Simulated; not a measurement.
# Tc(0001) + 3 layers Pd(111) / 4.0 Å vacuum / Tc(0001): current against voltage

How does Tc(0001) + 3 layers Pd(111) / 4.0 Å vacuum / Tc(0001) conduct as the bias rises, and where does the voltage fall?

Program: an electronic-structure code. Level of theory: plane-wave DFT, PBE, PAW files; density and current solved under bias between two reservoirs (Landauer), atoms on ideal sites; PAW set dft+soft_1. Results are calculated unless marked as measured.

## (1) The structure

The cell holds 27 atoms: 24 Tc and 3 Pd. Cell: a = 2.740 Å, b = 2.740 Å, c = 73.135 Å, α = 90.0°, β = 90.0°, γ = 120.0°. It derives from Tc and Pd. Regions: left lead, 15 atoms (12 Tc and 3 Pd); right lead, 12 atoms (12 Tc). Vacuum lies along c.

## (2) The bias sweep

The density is solved on a 8×8 mesh with one point along the slab's normal, since vacuum closes the cell; the transmission takes a finer 24×24 mesh, because tunnelling weighs small parts of the zone. The current is taken at 300 K, and the energy step of 0.036 eV resolves that Fermi function; the density is filled with the wider smearing of 0.1 eV, which the coarser mesh needs. The outer part of each lead acts as a reservoir. Both signs of the bias are run because the two electrodes differ.

input.yaml reads:

```yaml
crystal:
  lattice:
    - [2.74, 0.0, 0.0]
    - [-1.37, 2.3729096064, 0.0]
    - [0.0, 0.0, 73.1350718221]
  atoms:
    - { symbol: Tc, position: [0.3333333333, 0.6666666667, 0.0957133127] }
    - { symbol: Tc, position: [0.6666666667, 0.3333333333, 0.1257809662] }
    - { symbol: Tc, position: [0.3333333333, 0.6666666667, 0.1558486198] }
    - { symbol: Tc, position: [0.6666666667, 0.3333333333, 0.1859162733] }
    - { symbol: Tc, position: [0.3333333333, 0.6666666667, 0.2159839268] }
    - { symbol: Tc, position: [0.6666666667, 0.3333333333, 0.2460515803] }
    - { symbol: Tc, position: [0.3333333333, 0.6666666667, 0.2761192339] }
    - { symbol: Tc, position: [0.6666666667, 0.3333333333, 0.3061868874] }
    - { symbol: Tc, position: [0.3333333333, 0.6666666667, 0.3362545409] }
    - { symbol: Tc, position: [0.6666666667, 0.3333333333, 0.3663221944] }
    - { symbol: Tc, position: [0.3333333333, 0.6666666667, 0.396389848] }
    - { symbol: Tc, position: [0.6666666667, 0.3333333333, 0.4264575015] }
    - { symbol: Pd, position: [0.0, 0.0, 0.456962898] }
    - { symbol: Pd, position: [0.3333333333, 0.6666666667, 0.4879060375] }
    - { symbol: Pd, position: [0.6666666667, 0.3333333333, 0.518849177] }
    - { symbol: Tc, position: [0.3333333333, 0.6666666667, 0.5735424985] }
    - { symbol: Tc, position: [0.6666666667, 0.3333333333, 0.603610152] }
    - { symbol: Tc, position: [0.3333333333, 0.6666666667, 0.6336778056] }
    - { symbol: Tc, position: [0.6666666667, 0.3333333333, 0.6637454591] }
    - { symbol: Tc, position: [0.3333333333, 0.6666666667, 0.6938131126] }
    - { symbol: Tc, position: [0.6666666667, 0.3333333333, 0.7238807661] }
    - { symbol: Tc, position: [0.3333333333, 0.6666666667, 0.7539484197] }
    - { symbol: Tc, position: [0.6666666667, 0.3333333333, 0.7840160732] }
    - { symbol: Tc, position: [0.3333333333, 0.6666666667, 0.8140837267] }
    - { symbol: Tc, position: [0.6666666667, 0.3333333333, 0.8441513802] }
    - { symbol: Tc, position: [0.3333333333, 0.6666666667, 0.8742190338] }
    - { symbol: Tc, position: [0.6666666667, 0.3333333333, 0.9042866873] }
kpoints:
  mp_grid: { grid: [8, 8, 1] }
hamiltonian:
  xc: pbe
  pseudopotentials: { kind: paw, paw: { Pd: "soft_1/Pd.paw" } }
scf:
  occupations: { method: fermi_dirac, width: 0.1 }
  max_iter: 80
output:
  current_voltage:
    leads: [[5, 7], [20, 22]]
    bias: [0.5, -0.5, 1.0, -1.0]
    kmesh: [24, 24]
    de: 0.036
    electrode_ends: [14, 15]
  write_potential: true
  write_density: true
  volumetric_format: npy
  elf: true
```

The run is started by

```sh
dft run input.yaml --threads 4 --pin off --max-ram 15360MiB --backend cpu --events-out ev --progress --plain --runs-dir out
```

Numbers of over 12 decimals in the logs are rounded to 6 here.

What it wrote:

```text
Engine: dft, aarch64-unknown-linux-gnu
Pseudopotentials: kind: paw
Pseudopotential: Tc, paw, valence charge 15, recommended cutoff 500 eV (normal), Tc.paw
Pseudopotential: Pd, paw, valence charge 18, recommended cutoff 420 eV (normal), soft_1/Pd.paw
Functional definition: PBE
  parameter kappa = 0.804
  parameter beta = 0.066725
  exchange = pbe_x(kappa = kappa, mu = beta*pi^2/3)
  correlation = pbe_c(beta = beta)
Crystal: 27 atoms, lattice volume = 475.508 Å³
Basis set: ecut = 500 eV, 11727 PW (Γ)
Bands: 249, of which v1, the nominal top of the filled ones, is band 207 counted from 1 (206 counted from 0)
Symmetry: 6 space group operations
Space group: P3m1 (ITA 156), of the structure as read, at distance tolerance 7.8e-5 Å
k-points: 10 of 64 (time reversal used)
Non-local potential: Tc, projectors of the file, l = 0: 3, l = 1: 3, l = 2: 2, l = 3: 2
Non-local potential: Pd, projectors of the file, l = 0: 2, l = 1: 2, l = 2: 2, l = 3: 1
PAW form: soft (Blöchl's): semilocal exchange-correlation on the pseudo side does not see the compensation charge
PAW one-centre angular grid: Tc, 590 points (default); XC on 64 Gauss nodes
PAW one-centre angular grid: Pd, 590 points (default); XC on 64 Gauss nodes
Initial wavefunctions: pseudopotential atomic-orbital guess
Functional: x = pbe(κ = 0.804, μ = 0.219515), c = pbe(β = 0.066725)
SCF iter   1: F=—  HF=-150573.683265 eV  |F-HF|=—  |Δ(HF+E_count)|=         —  Δρ=3.44e-1  dr2=5.57e4  ethr=3.10e-3  ⟨swp⟩=6.9  Hψ=9853  notcnv=0  defer=3
preconditioner: auto → LDOS  [metal: Δε(μ)=0.040 eV  Ē_g=5.233 eV  σ=0.100 eV  W_gap=0.10  n_scr=104 (ndim 8)  ℏωp=24.0 eV  f_vac=0.157  D(μ)=19.05/eV (n_scr^D=128)  β→1.0]
SCF iter   2: F=—  HF=-150674.435612 eV  |F-HF|=—  |Δ(HF+E_count)|=    1.01e2  Δρ=3.26e-1  dr2=4.67e3  ethr=3.10e-3  ⟨swp⟩=14.5  Hψ=20210  notcnv=0  defer=15
SCF iter   3: F=—  HF=-150527.848484 eV  |F-HF|=—  |Δ(HF+E_count)|=    1.47e2  Δρ=1.63e-1  dr2=3.44e3  ethr=3.10e-3  ⟨swp⟩=10.6  Hψ=11996  notcnv=0  defer=41
SCF iter   4: F=—  HF=-150481.927712 eV  |F-HF|=—  |Δ(HF+E_count)|=    4.59e1  Δρ=5.60e-2  dr2=1.56e3  ethr=3.10e-3  ⟨swp⟩=6.9  Hψ=7668  notcnv=0  defer=51
SCF iter   5: F=—  HF=-150477.333322 eV  |F-HF|=—  |Δ(HF+E_count)|=    4.59e0  Δρ=4.96e-2  dr2=9.99e2  ethr=3.10e-3  ⟨swp⟩=5.2  Hψ=6213  notcnv=0  defer=43
SCF iter   6: F=—  HF=-150472.059677 eV  |F-HF|=—  |Δ(HF+E_count)|=    5.27e0  Δρ=3.00e-2  dr2=4.77e2  ethr=3.10e-3  ⟨swp⟩=5.2  Hψ=4463  notcnv=0  defer=44
SCF iter   7: F=—  HF=-150469.540298 eV  |F-HF|=—  |Δ(HF+E_count)|=    2.52e0  Δρ=1.69e-2  dr2=1.55e2  ethr=3.10e-3  ⟨swp⟩=4.9  Hψ=4377  notcnv=0  defer=46
SCF iter   8: F=—  HF=-150469.124295 eV  |F-HF|=—  |Δ(HF+E_count)|=   4.16e-1  Δρ=2.51e-2  dr2=1.44e2  ethr=3.10e-3  ⟨swp⟩=3.8  Hψ=3448  notcnv=0  defer=31
SCF iter   9: F=—  HF=-150469.140300 eV  |F-HF|=—  |Δ(HF+E_count)|=   1.60e-2  Δρ=1.70e-2  dr2=8.48e1  ethr=3.10e-3  ⟨swp⟩=4.1  Hψ=3199  notcnv=0  defer=23
SCF iter  10: F=—  HF=-150468.931568 eV  |F-HF|=—  |Δ(HF+E_count)|=   2.09e-1  Δρ=8.33e-3  dr2=1.75e1  ethr=3.10e-3  ⟨swp⟩=1.9  Hψ=2931  notcnv=0  defer=24
SCF iter  11: F=—  HF=-150468.910251 eV  |F-HF|=—  |Δ(HF+E_count)|=   2.13e-2  Δρ=6.97e-3  dr2=1.39e1  ethr=3.10e-3  ⟨swp⟩=1.6  Hψ=2634  notcnv=0  defer=24
SCF iter  12: F=—  HF=-150468.891719 eV  |F-HF|=—  |Δ(HF+E_count)|=   1.85e-2  Δρ=3.13e-3  dr2=2.62e0  ethr=3.10e-3  ⟨swp⟩=1.4  Hψ=2755  notcnv=0  defer=25
SCF iter  13: F=—  HF=-150468.886463 eV  |F-HF|=—  |Δ(HF+E_count)|=   5.26e-3  Δρ=1.12e-3  dr2=3.52e-1  ethr=6.33e-4  ⟨swp⟩=1.8  Hψ=2665  notcnv=0  defer=26
SCF iter  14: F=—  HF=-150468.885036 eV  |F-HF|=—  |Δ(HF+E_count)|=   1.43e-3  Δρ=1.30e-4  dr2=2.98e-3  ethr=8.51e-5  ⟨swp⟩=2.3  Hψ=2833  notcnv=0  defer=27
SCF iter  15: F=—  HF=-150468.884878 eV  |F-HF|=—  |Δ(HF+E_count)|=   1.58e-4  Δρ=7.48e-5  dr2=4.09e-4  ethr=7.19e-7  ⟨swp⟩=2.1  Hψ=3390  notcnv=0  defer=26
SCF iter  16: F=—  HF=-150468.884867 eV  |F-HF|=—  |Δ(HF+E_count)|=   1.08e-5  Δρ=2.88e-5  dr2=3.68e-4  ethr=9.89e-8  ⟨swp⟩=2.3  Hψ=3177  notcnv=0  defer=26
SCF iter  17: F=—  HF=-150468.884865 eV  |F-HF|=—  |Δ(HF+E_count)|=   1.82e-6  Δρ=1.44e-5  dr2=5.70e-5  ethr=8.89e-8  ⟨swp⟩=1.3  Hψ=2563  notcnv=0  defer=26
SCF iter  18: F=—  HF=-150468.886608 eV  |F-HF|=—  |Δ(HF+E_count)|=   1.74e-3  Δρ=1.97e-6  dr2=1.12e-7  ethr=1.38e-8  ⟨swp⟩=1.9  Hψ=2712  notcnv=0  defer=26
SCF iter  19: F=-150468.886608 eV  HF=-150468.886608 eV  |F-HF|=9.34e-9  |Δ(HF+E_count)|=   5.69e-8  Δρ=9.02e-7  dr2=9.72e-9  ethr=2.42e-11  ⟨swp⟩=14.4  Hψ=9898  notcnv=0
SCF 1 converged in 19 iterations: F = -150468.886608 eV  dr2 = 9.72e-9
  greatest PAW one-centre occupation: 0.999 electrons in one spin orbital (limit 2), on the Pd atom at site 13 (counted from 0), in its partial waves of l = 0
bias +0 V, iteration  1: dr2 2.63e-1 eV, mean Fermi level 17.1829 eV
bias +0 V, iteration  2: dr2 2.70e-3 eV, mean Fermi level 17.1842 eV
bias +0 V, iteration  3: dr2 3.09e-4 eV, mean Fermi level 17.1848 eV
bias +0 V, iteration  4: dr2 2.41e-5 eV, mean Fermi level 17.1845 eV
bias +0 V, iteration  5: dr2 1.38e-5 eV, mean Fermi level 17.1848 eV
bias +0 V, iteration  6: dr2 4.87e-7 eV, mean Fermi level 17.1848 eV
bias +0 V, iteration  7: dr2 3.59e-8 eV, mean Fermi level 17.1848 eV
bias +0.5 V, iteration  1: dr2 1.12e3 eV, mean Fermi level 17.1629 eV
bias +0.5 V, iteration  2: dr2 9.16e1 eV, mean Fermi level 17.1590 eV
bias +0.5 V, iteration  3: dr2 2.53e0 eV, mean Fermi level 17.1642 eV
bias +0.5 V, iteration  4: dr2 3.79e-2 eV, mean Fermi level 17.1652 eV
bias +0.5 V, iteration  5: dr2 3.18e-3 eV, mean Fermi level 17.1653 eV
bias +0.5 V, iteration  6: dr2 5.39e-4 eV, mean Fermi level 17.1642 eV
bias +0.5 V, iteration  7: dr2 8.60e-5 eV, mean Fermi level 17.1649 eV
bias +0.5 V, iteration  8: dr2 2.22e-5 eV, mean Fermi level 17.1649 eV
bias +0.5 V, iteration  9: dr2 3.19e-6 eV, mean Fermi level 17.1649 eV
bias +0.5 V, iteration 10: dr2 7.80e-7 eV, mean Fermi level 17.1649 eV
bias +0.5 V, iteration 11: dr2 9.64e-8 eV, mean Fermi level 17.1649 eV
bias -0.5 V, iteration  1: dr2 3.45e0 eV, mean Fermi level 17.2121 eV
bias -0.5 V, iteration  2: dr2 1.32e-1 eV, mean Fermi level 17.2090 eV
bias -0.5 V, iteration  3: dr2 1.11e-2 eV, mean Fermi level 17.2095 eV
bias -0.5 V, iteration  4: dr2 3.14e-4 eV, mean Fermi level 17.2093 eV
bias -0.5 V, iteration  5: dr2 4.07e-5 eV, mean Fermi level 17.2091 eV
bias -0.5 V, iteration  6: dr2 1.23e-5 eV, mean Fermi level 17.2091 eV
[...]
bias -1 V, iteration  4: dr2 2.31e-2 eV, mean Fermi level 17.2347 eV
bias -1 V, iteration  5: dr2 3.18e-3 eV, mean Fermi level 17.2349 eV
bias -1 V, iteration  6: dr2 3.07e-4 eV, mean Fermi level 17.2345 eV
bias -1 V, iteration  7: dr2 1.71e-4 eV, mean Fermi level 17.2344 eV
bias -1 V, iteration  8: dr2 1.58e-5 eV, mean Fermi level 17.2344 eV
bias -1 V, iteration  9: dr2 8.17e-7 eV, mean Fermi level 17.2345 eV
bias -1 V, iteration 10: dr2 6.92e-7 eV, mean Fermi level 17.2344 eV
bias -1 V, iteration 11: dr2 1.03e-8 eV, mean Fermi level 17.2344 eV
transmission: 328 of 3172 steps passed
transmission: 640 of 3172 steps passed
[...]
transmission: 3172 of 3172 steps passed
WARN: The output density's exchange-correlation potential varies sharply where the density is thin. Do not read a vacuum level from v_tot or v_xc, or from such a field of the output density. On a cell that repeats whose density bears no net charge and no dipole along the vacuum's axis use v_es (v_loc + v_h of the components); under efield.dipole_correction with no amplitude use v_es + v_field, which holds any externa [...]
SCF converged after 19 iterations
Free energy (F): -150468.886608 eV
Harris-Foulkes:  -150468.886608 eV  (|F-HF|=9.34e-9)
Internal energy: -150467.943111 eV  (E = F + TS)
E sigma→0 (E₀):  -150468.414860 eV
Entropy (-TS):   -0.943497 eV (-34.944 meV/atom)
Fermi energy:    17.178682 eV
--- Per-component energies (eV) ---
  E_band       = -3588.226376
  E_kinetic    = 16312.027582
  E_local      = -766679.980776  (includes V_loc(G=0)·N_el)
  E_nonlocal   = 7977.201731
  E_hartree    = 375285.659252
  E_xc         = -6160.970469
  E_vxc        = -7601.121179  (∫ρ·V_xc dr)
  E_paw        = -90110.918480  (= ΣΔE_a)
  E_vpaw       = -4167.633542  (= ΣTr[D̂ρ^β])
  E_aug_tail   = -0.000228  (compensation charges beyond the density's cutoff)
  E_ewald      = 312909.038277
  E_smearing   = -0.943497  (= −TS)
  E_closure    = 0.000000  (closes the sum)
  Σ components = -150468.886608   (vs F -150468.886608, Δ=0.00e0)
--- Band table (eV; the first three rows and the last of 10) ---
  k-point 0: bands = [... 203 lower, 16.1777, 16.1777, 16.2674, 16.2674, 16.2841, 16.2841, 16.3111, 16.3621, ... 38 higher]
  k-point 1: bands = [... 203 lower, 16.2690, 16.3248, 16.3656, 16.3661, 16.3729, 16.4616, 16.4955, 16.4963, ... 38 higher]
  k-point 2: bands = [... 203 lower, 16.6423, 16.6452, 16.7381, 16.7466, 16.9007, 16.9768, 17.0125, 17.0406, ... 38 higher]
  k-point 9: bands = [... 203 lower, 17.0691, 17.1389, 17.1594, 17.2440, 17.3141, 17.3289, 17.6379, 17.6470, ... 38 higher]
--- Current–voltage curve ---
  leads      : [5, 7] from 7.00 to 31.19 and [20, 22] from 41.95 to 66.14 Å, reservoirs outside 22.39 and 50.74
  electrodes : end at 37.95 and 41.95 Å
  density    : 299 bands, filled at a thermal energy of 1.000e-1 eV; current at 300 K
  bias (V)   current (A)   every other point   every other energy   edges, levels   drop (V)   electrons moved   misfit (meV)   iterations
        +0      0.0000e0            0.0000e0             0.0000e0        0.0000e0     +0.000            0.00e0           45.7   7
      +0.5     5.3998e-6           5.1803e-6            5.4118e-6       3.8930e-8     +0.446           3.74e-3           45.2   11
      -0.5    -3.6606e-6          -4.0319e-6           -3.6378e-6       2.7312e-7     -0.469          -6.49e-3           61.6   8
        +1     1.2242e-5           1.1320e-5            1.2230e-5       1.8235e-7     +0.876           7.07e-3           63.1   12
        -1    -8.3735e-6          -8.2387e-6           -8.3337e-6       1.3144e-7     -0.918          -1.24e-2           81.2   11
  At 0 V the conductance is 1.0534e-5 S, 1.6201e14 S/m².
```

Elapsed: 34 min, on 4 threads of Arm Neoverse V2, shared host; peak memory 4.6 GiB.

The column dr2 measures how far the density is from self-consistency, as an energy; F and HF (Harris–Foulkes) agree once it is small.

This step gave:

- free energy: -150468.8866 eV
- energy at zero smearing: -150468.4149 eV
- Fermi energy: 17.18 eV
- conductance at 0 V: 1.62e14 S/m²
- conductance at 0 V per cell: 0.1360 G₀
- current at 0.5 V: 5.40e-6 A
- voltage drop at 0.5 V: 0.4459 V
- current at -0.5 V: -3.66e-6 A
- voltage drop at -0.5 V: -0.4691 V
- current at 1 V: 1.22e-5 A
- voltage drop at 1 V: 0.8757 V
- current at -1 V: -8.37e-6 A
- voltage drop at -1 V: -0.9182 V
- cell area: 6.502 Å²
- I/V at the lowest positive bias, per cell: 0.1394 G₀

Cell area 6.502 Å². The current through one cell, I by bias:

```tsv
bias (V)	current through one cell, I (μA)
-1.000	-8.37
-0.500	-3.66
0.000	0
0.500	5.40
1.000	12.2
```

Curves for up to five of the biases; the window between the two Fermi levels is ±V/2. Table of transmission per spin, zone mean by energy, zero at the mean Fermi level; read off at these points:

```tsv
energy (eV)	0 V	0.5 V	-0.5 V	1 V	-1 V
-0.792	-	-	-	0.119	0.176
-0.684	-	-	-	0.131	0.164
-0.576	-	-	-	0.106	0.140
-0.468	-	0.130	0.133	0.143	0.0956
-0.324	-	0.192	0.170	0.201	0.119
-0.216	0.121	0.108	0.129	0.181	0.111
-0.108	0.159	0.143	0.0656	0.208	0.122
-0.072	0.159	0.122	0.0667	0.208	0.124
0.000	0.132	0.134	0.0516	0.174	0.103
0.108	0.139	0.175	0.108	0.110	0.0784
0.144	0.162	0.162	0.117	0.0985	0.0902
0.216	0.136	0.120	0.131	0.113	0.0902
0.324	-	0.123	0.143	0.142	0.145
0.468	-	0.149	0.155	0.118	0.120
0.576	-	-	-	0.154	0.163
0.684	-	-	-	0.157	0.142
0.792	-	-	-	0.144	0.160
```

Open channels of the leads at 0 V, zone mean against energy, zero at the Fermi level:

```tsv
energy (eV)	channels left	channels right
-0.288	1.53	1.57
-0.252	1.53	1.50
-0.216	1.50	1.50
-0.180	1.53	1.49
-0.144	1.50	1.51
-0.108	1.50	1.52
-0.072	1.46	1.46
-0.036	1.45	1.45
0.000	1.41	1.42
0.036	1.44	1.44
0.072	1.46	1.44
0.108	1.42	1.46
0.144	1.53	1.53
0.180	1.49	1.49
0.216	1.39	1.39
0.252	1.45	1.43
0.288	1.45	1.46
```

The Hartree potential energy less that at 0 V, planar mean (0.5 V) oscillates, so the rows of the table below give means over windows of 5 Å about each position, cut where the curve ends. Its maxima inside the range that stand out by 2 % of the span (Å: eV): 6.1: 0.232, 33.5: 0.186, 35.7: 0.194, 37.9: 0.172, 41.9: -0.182. Its minima: 32.3: 0.160, 34.7: 0.147, 37.0: 0.139, 41.5: -0.194, 67.2: -0.272.

The Hartree potential energy less that at 0 V, planar mean by z; means over each step:

```tsv
z (Å)	0.5 V (eV)	-0.5 V (eV)	1 V (eV)	-1 V (eV)
0	0.0408	-0.0385	0.0823	-0.0771
5	0.195	-0.191	0.392	-0.382
10	0.230	-0.225	0.462	-0.449
15	0.225	-0.223	0.451	-0.443
20	0.214	-0.218	0.425	-0.427
25	0.202	-0.215	0.399	-0.417
30	0.185	-0.207	0.360	-0.403
35	0.164	-0.200	0.318	-0.400
40	-0.0155	0.0190	-0.0415	0.0241
45	-0.212	0.236	-0.417	0.460
50	-0.240	0.252	-0.466	0.497
55	-0.256	0.266	-0.504	0.526
60	-0.267	0.273	-0.532	0.546
65	-0.270	0.275	-0.538	0.550
70	-0.170	0.174	-0.341	0.347
```

Electrostatic potential energy in the ca plane at fractional y = 0.333, with atoms of Tc and Pd within 0.2 Å of it. With pseudopotentials it is smooth inside the atoms' cores, unlike the true potential.

Ten even steps from '0' (-92 eV) to '9' (22 eV), each cell a mean:
```
98999854589998999854589999999999999986679999
99999610169999999610169999999999999864358999
99998500059999999600058999999999999853257999
99999610279999999720169999999999999864458999
88899865789988899875689998999998899987689999
87899998999987899998899987899987789999999999
77799999999877789999999987789987789999999999
87899988899987899988899987899988899998899999
```
Columns run along c (16.0 Å, from fractional 0.33 to 0.55 of the cell; values clipped at the 3rd and 97th percentile), rows up along a (2.7 Å). Atoms in or near the plane, at fractional coordinates: Tc at (0.37, 0.67), Tc at (0.43, 0.67), Pd at (0.52, 0.67).

ELF in the ca plane at fractional y = 0.333, with atoms of Tc and Pd within 0.2 Å of it. It is the smooth field of the valence electrons, not physical close to the nuclei.

Ten even steps from '0' (0.07) to '9' (0.72), each cell a mean:
```
22233489733322233379842222211112211245553100
33443797963433343697972222111111122354354100
43443884872443443794892222111111222352244100
32343699963432343699972222111111112354354100
33333367633333333368622223211123321235542100
45423333333245423333322234421234431112221100
56423333333256523433332245421234531111211000
45323233323235323333322234321234421122321100
```
Columns run along c (16.0 Å, from fractional 0.33 to 0.55 of the cell), rows up along a (2.7 Å). Atoms in or near the plane, at fractional coordinates: Tc at (0.37, 0.67), Tc at (0.43, 0.67), Pd at (0.52, 0.67).

Valence density in the ca plane at fractional y = 0.333, with atoms of Tc and Pd within 0.2 Å of it. It is the smooth field of the valence electrons, not physical close to the nuclei.

Ten steps, logarithmic in the rise over the least value, from '0' (0 e/Å³) to '9' (15 e/Å³), each cell a mean:
```
23222467642223222467642223321122222257753100
22223588753222223578862222211112212379984100
22223688863222223688863211111111112479985200
22223578752222222578752222211112212368974100
33322356532233322356532223321123322246642100
45422233322345432233322245432235532123321000
45432222222345432222222245532245532112211000
44322233322244422233322245432234432123321000
```
Columns run along c (16.0 Å, from fractional 0.33 to 0.55 of the cell), rows up along a (2.7 Å). Atoms in or near the plane, at fractional coordinates: Tc at (0.37, 0.67), Tc at (0.43, 0.67), Pd at (0.52, 0.67).

The biased cycles converged, and the potential of a lead differs from one period to the next by at most 81 meV, more than the few hundredths of an eV wanted.

By hand: at 1 V the transmission averages 0.158 per spin between −V/2 and V/2, so I ≈ G0 T V = 7.748×10⁻⁵ S × 0.158 × 1 V = 1.2e-5 A, against 1.2e-5 A from the program's sum.

## (3) Differences of the sweep

This step: plane-wave DFT, PBE, PAW files; density and current solved under bias between two reservoirs (Landauer), differences of the sweep; PAW set dft+soft_1.

The dI/dV by differences by bias:

```tsv
bias (V)	dI/dV by differences (G0 a cell)
-0.750	0.122
-0.250	0.0945
0.250	0.139
0.750	0.177
```

Rectification, by row:

```tsv
|V| (V)	I(+V) / |I(-V)|
0.5	1.475
1	1.462
```

## (4) Results

- conductance at 0 V: 1.6e14 S/m²
- current density at -1 V: -1.29e14 A/m²
- current density at -0.5 V: -5.63e13 A/m²
- current density at 0.5 V: 8.31e13 A/m²
- current density at 1 V: 1.88e14 A/m²
- voltage drop at 1 V: 0.876 V

**Reading.** The junction passes 1.9e14 A/m² at 1 V and has a conductance of 1.6e14 S/m² at 0 V. With 0.14 G0 per surface cell the junction lies between tunnelling and contact. 87.6 % of the bias falls between the cuts in the two leads at 1 V, the rest at the reservoirs. From 0.5 to 1 V in size, I/V changes by a factor of 1.1 on the positive branch (near linear) and 1.1 on the negative one (near linear). At ±1 V the current is 1.5 times larger when the lower lead has the higher Fermi level, and the half mesh gives the same sense (1.4). The leads' potential fails to repeat by up to 81 meV, more than the few hundredths of an eV wanted. On every other k-point the current differs by up to 10 % (at -0.5 V), so the mesh isn't converged. Pd(111) is compressed by 0.38 % in plane to fit Tc(0001), at its own atomic volume.

[Logs are printed without paths, hosts, clocks, repeated set-up lines and the standing remarks that a program may print on its own settings, such as how far it seeks lower states.]

[Hosts, paths, dates, database ids (printed as entryN), source tags and the programs' standing remarks are cut or masked in the printed files.]
